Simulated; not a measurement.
# KF (model cell, started as layered BN type): heat capacity C_V against temperature, fitted and tested on a withheld row

System: KF (model cell, started as layered BN type), 2 K and 2 F in the cell, space group P6_3/mmc. Cell as run: a = 4.549, b = 4.549, c = 5.373 Å, angles 90.0, 90.0, 120.0°, 4 atoms. From the study “KF (model cell, started as layered BN type): phonons and vibrational spectra”.

Method: DFT PBE, scalar-relativistic, plane waves, PAW. Settings shared by all rows: cutoff 420 eV, 6×6×4 k-mesh, 2×2×2 q-mesh, fixed occupations. The program's warnings: phonon interpolation lacks quadrupole term. Without the field, the optical modes at Γ span 91 to 195 cm⁻¹. With the macroscopic field of the longitudinal modes the top of the zone-centre spectrum lies at 298 cm⁻¹, against 195 cm⁻¹ without it. The starting cell was built on a prototype and not taken from a measurement, so the phase need not exist. These are harmonic frequencies at zero temperature: anharmonic shifts, linewidths and thermal expansion are left out.

Harmonic thermodynamic functions per atom, from the density of states. Interpolated from a 2×2×2 q mesh.

Results; the value marked ? is withheld:

| temperature (K) | heat capacity C_V (J/mol-atom/K) |
| --- | --- |
| 0 | 0.00 |
| 50 | 7.66 |
| 100 | 16.72 |
| 200 | 22.32 |
| 300 | 23.72 |
| 400 | 24.24 |
| 500 | ? |
| 600 | 24.62 |
| 700 | 24.71 |
| 800 | 24.76 |
| 900 | 24.80 |
| 1000 | 24.83 |

What heat capacity C_V should the row at temperature = 500 K hold? Fit a suitable law to the other rows.

**Law.** At high temperature the harmonic heat capacity approaches 3R as C_V = 3R (1 − Θ²/20T² + b/T⁴), a parabola in 1/T², with Θ the second-moment Debye temperature. Only rows above 0.85 × 3R are used. In symbols, C_V = c0 + c1 w + c2 w², w = 10⁴/T², with heat capacity C_V in J/mol-atom/K.

**Fit.** Least squares on 8 rows gives c0 = 24.9395, c1 = -11.4085 and c2 = 3.7271.

| temperature (K) | w | computed | fit | computed − fit |
| --- | --- | --- | --- | --- |
| 200 | 0.25 | 22.32 | 22.320 | 0.000 |
| 300 | 0.11111 | 23.72 | 23.718 | 0.002 |
| 400 | 0.0625 | 24.24 | 24.241 | -0.001 |
| 600 | 0.027778 | 24.62 | 24.625 | -0.005 |
| 700 | 0.020408 | 24.71 | 24.708 | 0.002 |
| 800 | 0.015625 | 24.76 | 24.762 | -0.002 |
| 900 | 0.012346 | 24.80 | 24.799 | 0.001 |
| 1000 | 0.01 | 24.83 | 24.826 | 0.004 |

The intercept, 24.94, stands against 3R = 24.94 J/(mol K). From the linear term, Θ = √(−20 × 10⁴ c1 / c0) = 302 K.

**Prediction.** At temperature = 500 K, w = 0.04, so the law predicts 24.489 J/mol-atom/K. The computed value is 24.49 J/mol-atom/K, within one unit of its last digit of the prediction. The row lies between fitted rows, so this is an interpolation. The miss is of the size of the rounding of the printed values.

Cost of the run (DFPT phonons, PBE, KF, 4 atoms, k-mesh 6×6×4, cutoff 420 eV, q-mesh 2×2×2): 47 s of wall time on 4 threads of Arm Neoverse V1, shared host.

[Hosts, paths, dates, database ids (printed as entryN), source tags and the programs' standing remarks are cut or masked in the printed files.]
